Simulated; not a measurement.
## 1T-CdBr2 monolayer: gap against applied field, fitted and tested on a withheld row

System: 1T-CdBr2 monolayer, 2 Br and 1 Cd in the cell. Cell as run: a = 3.995, b = 3.995, c = 21.173 Å, angles 90.0, 90.0, 120.0°, 3 atoms. From the study “1T-CdBr2 monolayer in a perpendicular field”.

Method: plane-wave DFT, PBE-D3(BJ), built-in PAW; response to a field along the normal, atoms held. The program's warnings: xc potential rough in thin density. Semilocal functionals give gaps that are too small, and excitons are not included. The field series itself is without spin-orbit coupling.

The smaller of the gaps on the path and on the k-mesh, counted as 0 under 0.03 eV; in a wide-gap layer a fall can come from a state in the tilted vacuum.

Computed values, one withheld:

```
applied field (V/Å)  gap (eV)
               -0.2    3.2876
               -0.1         ?
                  0    3.2955
                0.1    3.2935
                0.2    3.2876
               0.35    3.2715
```

**Question.** Choose a law, fit it, and give the withheld gap (applied field = -0.1 V/Å).

**Law.** A field shifts band edges to first order where they sit on different layers and to second order through mixing, so the gap is fitted as a parabola in the field. In symbols, E_g = c0 + c1 F + c2 F², with gap in eV.

**Fit.** Least squares on 5 rows gives c0 = 3.29546, c1 = 6.2250e-5 and c2 = -0.195907.

```
applied field (V/Å)  computed      fit  computed − fit
               -0.2    3.2876  3.28761        -0.00001
                  0    3.2955  3.29546         0.00004
                0.1    3.2935  3.29351        -0.00001
                0.2    3.2876  3.28764        -0.00004
               0.35    3.2715  3.27148         0.00002
```

The linear term is 6.2e-5 eV per V/Å and the quadratic one -0.196 eV per (V/Å)².

**Prediction.** At applied field = -0.1 V/Å the law predicts 3.29349 eV. The computed value is 3.2935 eV, within one unit of its last digit of the prediction. The row lies between fitted rows, so this is an interpolation. The miss is of the size of the rounding of the printed values.

Measured cost of this study's runs, whether or not they are used above (PBE-D3(BJ), CdBr2, 3 atoms, k-mesh 12×12×1, cutoff 420 eV), all on 4 threads of Arm Neoverse V1, shared host:

| run | runs | wall time |
| --- | --- | --- |
| SCF, bands and DOS | 2 | 11 s each |
| SCF and bands | 4 | 6.3 to 6.6 s each |

[Logs are printed without paths, hosts, clocks, repeated set-up lines and the standing remarks that a program may print on its own settings, such as how far it seeks lower states.]

[Hosts, paths, dates, database ids (printed as entryN), source tags and the programs' standing remarks are cut or masked in the printed files.]

[Maps of the electrostatic potential energy from the program leave out the sawtooth potential of an applied field or a dipole correction, so their vacuum need not be flat; planar profiles and work functions include it.]
